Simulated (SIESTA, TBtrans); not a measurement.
# Transport through 9 layers of MgO(001) between Fe (100) leads (relaxed at zero bias, lead layers held)

Which level of theory is enough for the transmission of 9 layers of MgO(001) between Fe (100) leads (relaxed at zero bias, lead layers held)? The current runs along the third cell vector; the first and last atoms are layers of the leads.

Method: PBE, numerical atomic orbitals (DZP), PseudoDojo norm-conserving files converted to PSML; other levels are named step by step, in the first sound run; inputs show where later runs differ, in SIESTA 5.4.2 and TBtrans 5.4.2.

Most raw output is cut from this account.

## Step 1: Starting point

The cell holds 35 atoms: 17 Fe, 9 O and 9 Mg. Cell: a = 2.866 Å, b = 2.866 Å, c = 44.588 Å, α = 90.0°, β = 90.0°, γ = 90.0°. Regions: left electrode layer, 6 atoms (6 Fe); scattering region, 23 atoms (5 Fe, 9 O and 9 Mg); right electrode layer, 6 atoms (6 Fe). The structure's axis is c.

## Step 2: Relaxing the channel

Contact distances set the coupling to the leads, so they are relaxed before any transport step; the lead layers are held so that they stay copies of the electrode cell.

RELAX.fdf reads:

```
SystemLabel RELAX
NumberOfAtoms 35
NumberOfSpecies 3
%block ChemicalSpeciesLabel
  1 26 Fe
  2 8 O
  3 12 Mg
%endblock ChemicalSpeciesLabel
LatticeConstant 1.0 Ang
%block LatticeVectors
  2.866000 0.000000 0.000000
  0.000000 2.866000 0.000000
  0.000000 0.000000 44.588000
%endblock LatticeVectors
AtomicCoordinatesFormat Ang
%block AtomicCoordinatesAndAtomicSpecies
  0.000000 0.000000 0.716500 1
  1.433000 1.433000 2.149500 1
  0.000000 0.000000 3.582500 1
  1.433000 1.433000 5.015500 1
  0.000000 0.000000 6.448500 1
  1.433000 1.433000 7.881500 1
  0.000000 0.000000 9.314500 1
  1.433000 1.433000 10.747500 1
  1.433000 1.433000 12.897500 2
  0.000000 0.000000 12.897500 3
  0.000000 0.000000 15.067500 2
  1.433000 1.433000 15.067500 3
  1.433000 1.433000 17.237500 2
  0.000000 0.000000 17.237500 3
  0.000000 0.000000 19.407500 2
  1.433000 1.433000 19.407500 3
  1.433000 1.433000 21.577500 2
  0.000000 0.000000 21.577500 3
  0.000000 0.000000 23.747500 2
  1.433000 1.433000 23.747500 3
  1.433000 1.433000 25.917500 2
  0.000000 0.000000 25.917500 3
  0.000000 0.000000 28.087500 2
  1.433000 1.433000 28.087500 3
  1.433000 1.433000 30.257500 2
  0.000000 0.000000 30.257500 3
  1.433000 1.433000 32.407500 1
  0.000000 0.000000 33.840500 1
  1.433000 1.433000 35.273500 1
  0.000000 0.000000 36.706500 1
  1.433000 1.433000 38.139500 1
  0.000000 0.000000 39.572500 1
  1.433000 1.433000 41.005500 1
  0.000000 0.000000 42.438500 1
  1.433000 1.433000 43.871500 1
%endblock AtomicCoordinatesAndAtomicSpecies
%block DM.InitSpin
  1 2.60
  2 2.60
  3 2.60
  4 2.60
  5 2.60
  6 2.60
  7 2.60
  8 2.60
  27 2.60
  28 2.60
  29 2.60
  30 2.60
  31 2.60
  32 2.60
  33 2.60
  34 2.60
  35 2.60
%endblock DM.InitSpin
XC.Functional GGA
XC.Authors PBE
PAO.BasisSize DZP
PAO.EnergyShift 0.01 Ry
PAO.SplitNorm 0.15
Mesh.Cutoff 200 Ry
ElectronicTemperature 1200 K
Spin polarized
MaxSCFIterations 100
SCF.MustConverge false
SCF.DM.Tolerance 0.001
SCF.H.Tolerance 0.01 eV
SCF.Mixer.Method Pulay
SCF.Mixer.Weight 0.1
SCF.Mixer.History 8
WriteMullikenPop 1
%block kgrid.MonkhorstPack
  4 0 0 0.0
  0 4 0 0.0
  0 0 1 0.0
%endblock kgrid.MonkhorstPack
Diag.ParallelOverK true
MD.TypeOfRun Broyden
MD.Steps 14
MD.MaxForceTol 0.1 eV/Ang
MD.MaxDispl 0.15 Ang
Geometry.Must.Converge false
WriteForces true
WriteMDXmol true
%block Geometry.Constraints
  atom [1 -- 6]
  atom [30 -- 35]
%endblock Geometry.Constraints
```

On the command line:

```sh
OMP_NUM_THREADS=1 mpirun -n 4 siesta RELAX.fdf > relax.out
```

It took 29 min on 4 MPI ranks of Arm Neoverse V2, shared host; peak memory 1.2 GiB.

The steps of the relaxation:

```tsv
step	energy less that of the first step (eV)
1	0.0000
2	-0.0706
3	-0.1182
4	-0.1269
5	-0.1469
6	-0.1455
7	-0.1513
8	-0.1510
9	-0.1487
10	-0.1515
```

The atoms that moved most (Å):

```tsv
atom	dx	dy	dz	length
Fe27	0.000	0.000	0.111	0.111
Fe8	0.000	0.000	-0.092	0.092
Mg26	0.000	0.000	0.057	0.057
Mg10	0.000	0.000	-0.024	0.024
Mg12	0.000	0.000	0.017	0.017
O9	0.000	0.000	0.017	0.017
Fe28	0.000	0.000	0.016	0.016
Fe29	0.000	0.000	0.016	0.016
```

Final coordinates:

```xyz
35
Lattice="2.8660 0.0000 0.0000 0.0000 2.8660 0.0000 0.0000 0.0000 44.5880" Properties=species:S:1:pos:R:3 pbc="T T T"
Fe    0.0000    0.0000    0.7165
Fe    1.4330    1.4330    2.1495
Fe    0.0000    0.0000    3.5825
Fe    1.4330    1.4330    5.0155
Fe    0.0000    0.0000    6.4485
Fe    1.4330    1.4330    7.8815
Fe    0.0000    0.0000    9.3123
Fe    1.4330    1.4330   10.6559
O     1.4330    1.4330   12.9144
Mg    0.0000    0.0000   12.8740
O     0.0000    0.0000   15.0724
Mg    1.4330    1.4330   15.0845
O     1.4330    1.4330   17.2393
Mg    0.0000    0.0000   17.2395
O     0.0000    0.0000   19.4044
Mg    1.4330    1.4330   19.4020
O     1.4330    1.4330   21.5793
Mg    0.0000    0.0000   21.5858
O     0.0000    0.0000   23.7474
Mg    1.4330    1.4330   23.7504
O     1.4330    1.4330   25.9139
Mg    0.0000    0.0000   25.9107
O     0.0000    0.0000   28.0985
Mg    1.4330    1.4330   28.0961
O     1.4330    1.4330   30.2680
Mg    0.0000    0.0000   30.3148
Fe    1.4330    1.4330   32.5190
Fe    0.0000    0.0000   33.8568
Fe    1.4330    1.4330   35.2894
Fe    0.0000    0.0000   36.7065
Fe    1.4330    1.4330   38.1395
Fe    0.0000    0.0000   39.5725
Fe    1.4330    1.4330   41.0055
Fe    0.0000    0.0000   42.4385
Fe    1.4330    1.4330   43.8715
```

Numbers from this step:

| Quantity | Value |
| --- | --- |
| free energy | -76574.8772 eV |
| Fermi energy | -4.235 eV |
| orbitals | 521 |
| largest force component on a free atom | 0.06911 eV/Å |
| geometry steps | 11 |

Mulliken moment by element, in μB:

```tsv
element	atoms	mean	spread (r.m.s.)	least	largest
Fe	17	2.41	0.21	2.29	2.98
O	9	0.01	0.01	0.00	0.03
Mg	9	-0.01	0.03	-0.06	0.01
```

The atoms farthest from the mean of their element:

```tsv
atom	x, y, z (Å)	Mulliken moment (μB)
Fe8	1.43, 1.43, 10.66	2.98
Fe27	1.43, 1.43, 32.52	2.97
Fe30	0.00, 0.00, 36.71	2.29
Fe31	1.43, 1.43, 38.14	2.29
Fe4	1.43, 1.43, 5.02	2.30
Fe35	1.43, 1.43, 43.87	2.30
Fe2	1.43, 1.43, 2.15	2.31
Fe33	1.43, 1.43, 41.01	2.31
```

The path lists 10 of the run's 11 geometries; the energy of the last one is missing from the table. From the first geometry to the last the energy changes by -0.152 eV.

## Step 3: Bulk run of the lead

This step: PBE, numerical atomic orbitals (DZP), PseudoDojo norm-conserving files converted to PSML; periodic bulk run (SIESTA 5.4.2).

System of this step: principal layer of the lead. The cell holds 6 atoms: 6 Fe. Its edges and angles: a = 2.866 Å, b = 2.866 Å, c = 8.598 Å, α = 90.0°, β = 90.0°, γ = 90.0°. The structure's axis is c.

The half-infinite leads enter through self-energies, which come from the Hamiltonian of one bulk principal layer. This run also gives the lead's Fermi level, to which the junction is matched.

ELEC.fdf reads:

```
SystemLabel ELEC
NumberOfAtoms 6
NumberOfSpecies 3
%block ChemicalSpeciesLabel
  1 26 Fe
  2 8 O
  3 12 Mg
%endblock ChemicalSpeciesLabel
LatticeConstant 1.0 Ang
%block LatticeVectors
  2.866000 0.000000 0.000000
  0.000000 2.866000 0.000000
  0.000000 0.000000 8.598000
%endblock LatticeVectors
AtomicCoordinatesFormat Ang
%block AtomicCoordinatesAndAtomicSpecies
  0.000000 0.000000 0.716500 1
  1.433000 1.433000 2.149500 1
  0.000000 0.000000 3.582500 1
  1.433000 1.433000 5.015500 1
  0.000000 0.000000 6.448500 1
  1.433000 1.433000 7.881500 1
%endblock AtomicCoordinatesAndAtomicSpecies
%block DM.InitSpin
  1 2.60
  2 2.60
  3 2.60
  4 2.60
  5 2.60
  6 2.60
%endblock DM.InitSpin
XC.Functional GGA
XC.Authors PBE
PAO.BasisSize DZP
PAO.EnergyShift 0.01 Ry
PAO.SplitNorm 0.15
Mesh.Cutoff 300 Ry
ElectronicTemperature 300 K
Spin polarized
MaxSCFIterations 200
SCF.MustConverge true
SCF.DM.Tolerance 0.0001
SCF.H.Tolerance 0.001 eV
SCF.Mixer.Method Pulay
SCF.Mixer.Weight 0.05
SCF.Mixer.History 10
WriteMullikenPop 1
%block kgrid.MonkhorstPack
  10 0 0 0.0
  0 10 0 0.0
  0 0 12 0.0
%endblock kgrid.MonkhorstPack
Diag.ParallelOverK true
TS.HS.Save true
TS.DE.Save true
```

On the command line:

```sh
OMP_NUM_THREADS=1 mpirun -n 4 siesta ELEC.fdf > periodic.lead.out
```

Elapsed: 50 s, on 4 MPI ranks; peak memory 0.77 GiB.

Numbers from this step:

* free energy: -20457.8664 eV
* Fermi energy: -4.718 eV
* orbitals: 114
* largest coupling past the next principal layer: 0 eV

Mulliken moment by atom:

```tsv
atom	Mulliken moment (μB)
Fe1	2.31
Fe2	2.31
Fe3	2.31
Fe4	2.31
Fe5	2.31
Fe6	2.31
```

SIESTA lists orbital radii in bohr. The longest on the lead's atoms, 6.58 bohr, is 3.48 Å, so two such orbitals overlap up to 6.96 Å; the nearest atoms of layers two apart are 10.23 Å apart. The projectors of the pseudopotentials let the Hamiltonian reach a little farther than the overlap.

A principal layer may touch only the next one. The stored Hamiltonian has no element past the next layer.

## Step 4: Self-consistent junction, 0 V, case PBE, DZP, periodic

This step: PBE, numerical atomic orbitals (DZP), PseudoDojo norm-conserving files converted to PSML; periodic run of the junction (SIESTA 5.4.2).

System of this step: 9 layers of MgO(001) between Fe (100) leads as built, then relaxed. The cell holds 35 atoms: 17 Fe, 9 O and 9 Mg. Its edges and angles: a = 2.866 Å, b = 2.866 Å, c = 44.588 Å, α = 90.0°, β = 90.0°, γ = 90.0°. Regions: left electrode layer, 6 atoms (6 Fe); scattering region, 23 atoms (5 Fe, 9 O and 9 Mg); right electrode layer, 6 atoms (6 Fe). The structure's axis is c.

The junction runs as a periodic cell, and its Hamiltonian is saved for the transmission.

DEV.fdf reads:

```
SystemLabel DEV
NumberOfAtoms 35
NumberOfSpecies 3
%block ChemicalSpeciesLabel
  1 26 Fe
  2 8 O
  3 12 Mg
%endblock ChemicalSpeciesLabel
LatticeConstant 1.0 Ang
%block LatticeVectors
  2.866000 0.000000 0.000000
  0.000000 2.866000 0.000000
  0.000000 0.000000 44.588000
%endblock LatticeVectors
AtomicCoordinatesFormat Ang
%block AtomicCoordinatesAndAtomicSpecies
  0.000000 0.000000 0.716500 1
  1.433000 1.433000 2.149500 1
  0.000000 0.000000 3.582500 1
  1.433000 1.433000 5.015500 1
  0.000000 0.000000 6.448500 1
  1.433000 1.433000 7.881500 1
  -0.000000 -0.000000 9.312328 1
  1.433000 1.433000 10.655869 1
  1.433000 1.433000 12.914403 2
  -0.000000 -0.000000 12.873968 3
  0.000000 -0.000000 15.072355 2
  1.433000 1.433000 15.084526 3
  1.433000 1.433000 17.239308 2
  -0.000000 -0.000000 17.239498 3
  0.000000 0.000000 19.404437 2
  1.433000 1.433000 19.401972 3
  1.433000 1.433000 21.579279 2
  0.000000 0.000000 21.585780 3
  -0.000000 -0.000000 23.747443 2
  1.433000 1.433000 23.750431 3
  1.433000 1.433000 25.913920 2
  -0.000000 0.000000 25.910715 3
  -0.000000 0.000000 28.098534 2
  1.433000 1.433000 28.096143 3
  1.433000 1.433000 30.267984 2
  0.000000 0.000000 30.314788 3
  1.433000 1.433000 32.518975 1
  -0.000000 -0.000000 33.856780 1
  1.433000 1.433000 35.289434 1
  0.000000 0.000000 36.706500 1
  1.433000 1.433000 38.139500 1
  0.000000 0.000000 39.572500 1
  1.433000 1.433000 41.005500 1
  0.000000 0.000000 42.438500 1
  1.433000 1.433000 43.871500 1
%endblock AtomicCoordinatesAndAtomicSpecies
%block DM.InitSpin
  1 2.60
  2 2.60
  3 2.60
  4 2.60
  5 2.60
  6 2.60
  7 2.60
  8 2.60
  27 2.60
  28 2.60
  29 2.60
  30 2.60
  31 2.60
  32 2.60
  33 2.60
  34 2.60
  35 2.60
%endblock DM.InitSpin
XC.Functional GGA
XC.Authors PBE
PAO.BasisSize DZP
PAO.EnergyShift 0.01 Ry
PAO.SplitNorm 0.15
Mesh.Cutoff 300 Ry
ElectronicTemperature 300 K
Spin polarized
MaxSCFIterations 200
SCF.MustConverge true
SCF.DM.Tolerance 0.0001
SCF.H.Tolerance 0.001 eV
SCF.Mixer.Method Pulay
SCF.Mixer.Weight 0.05
SCF.Mixer.History 10
WriteMullikenPop 1
%block kgrid.MonkhorstPack
  10 0 0 0.0
  0 10 0 0.0
  0 0 2 0.0
%endblock kgrid.MonkhorstPack
%block TS.Elecs
  Left
  Right
%endblock TS.Elecs
%block TS.Elec.Left
  HS ELEC.TSHS
  DM-init bulk
  chemical-potential Left
  semi-inf-direction -A3
  electrode-position 1
  bulk true
  Eta 0.0001 eV
  Out-of-core false
  tbt.Out-of-core false
%endblock TS.Elec.Left
%block TS.Elec.Right
  HS ELEC.TSHS
  DM-init bulk
  chemical-potential Right
  semi-inf-direction +A3
  electrode-position end -1
  bulk true
  Eta 0.0001 eV
  Out-of-core false
  tbt.Out-of-core false
%endblock TS.Elec.Right
%block TS.ChemPots
  Left
  Right
%endblock TS.ChemPots
%block TS.ChemPot.Left
  mu V/2
  contour.eq
    begin
      C-Left
      T-Left
    end
%endblock TS.ChemPot.Left
%block TS.Contour.C-Left
  part circle
  from -110.0 eV + V/2 to -10 kT + V/2
  points 40
  method g-legendre
%endblock TS.Contour.C-Left
%block TS.Contour.T-Left
  part tail
  from prev to inf
  points 10
  method g-fermi
%endblock TS.Contour.T-Left
%block TS.ChemPot.Right
  mu -V/2
  contour.eq
    begin
      C-Right
      T-Right
    end
%endblock TS.ChemPot.Right
%block TS.Contour.C-Right
  part circle
  from -110.0 eV - V/2 to -10 kT - V/2
  points 40
  method g-legendre
%endblock TS.Contour.C-Right
%block TS.Contour.T-Right
  part tail
  from prev to inf
  points 10
  method g-fermi
%endblock TS.Contour.T-Right
TS.Elecs.Neglect.Principal true
TS.Contours.Eq.Pole 2.5 eV
%block TS.Contours.nEq
  neq
%endblock TS.Contours.nEq
%block TS.Contour.nEq.neq
  part line
  from -|V|/2 - 5 kT to |V|/2 + 5 kT
  delta 0.02 eV
  method mid-rule
%endblock TS.Contour.nEq.neq
Diag.ParallelOverK true
SaveElectrostaticPotential true
DM.UseSaveDM true
SolutionMethod diagon
TS.HS.Save true
```

On the command line:

```sh
OMP_NUM_THREADS=1 mpirun -n 4 siesta DEV.fdf > periodic.scf0.out
```

Run time: 28 min. Hardware: 4 MPI ranks; peak memory 1.3 GiB.

This step gave:

| Quantity | Value |
| --- | --- |
| free energy | -76575.0655 eV |
| Fermi energy | -4.273 eV |
| orbitals | 521 |

Mulliken moment by element, in μB:

```tsv
element	atoms	mean	spread (r.m.s.)	least	largest
Fe	17	2.45	0.22	2.30	3.02
O	9	0.01	0.01	0.00	0.04
Mg	9	-0.01	0.03	-0.06	0.01
```

The atoms farthest from the mean of their element:

```tsv
atom	x, y, z (Å)	Mulliken moment (μB)
Fe8	1.43, 1.43, 10.66	3.02
Fe27	1.43, 1.43, 32.52	3.02
Fe35	1.43, 1.43, 43.87	2.30
Fe2	1.43, 1.43, 2.15	2.31
Fe33	1.43, 1.43, 41.01	2.32
Fe1	0.00, 0.00, 0.72	2.33
Fe34	0.00, 0.00, 42.44	2.33
Fe3	0.00, 0.00, 3.58	2.34
```

This run is periodic; the leads' self-energies come in only at the next step.

[end of part 1 of 2]

[Logs are printed without paths, hosts, clocks, repeated set-up lines and the standing remarks that a program may print on its own settings, such as how far it seeks lower states.]

[Hosts, paths, dates, database ids (printed as entryN), source tags and the programs' standing remarks are cut or masked in the printed files.]
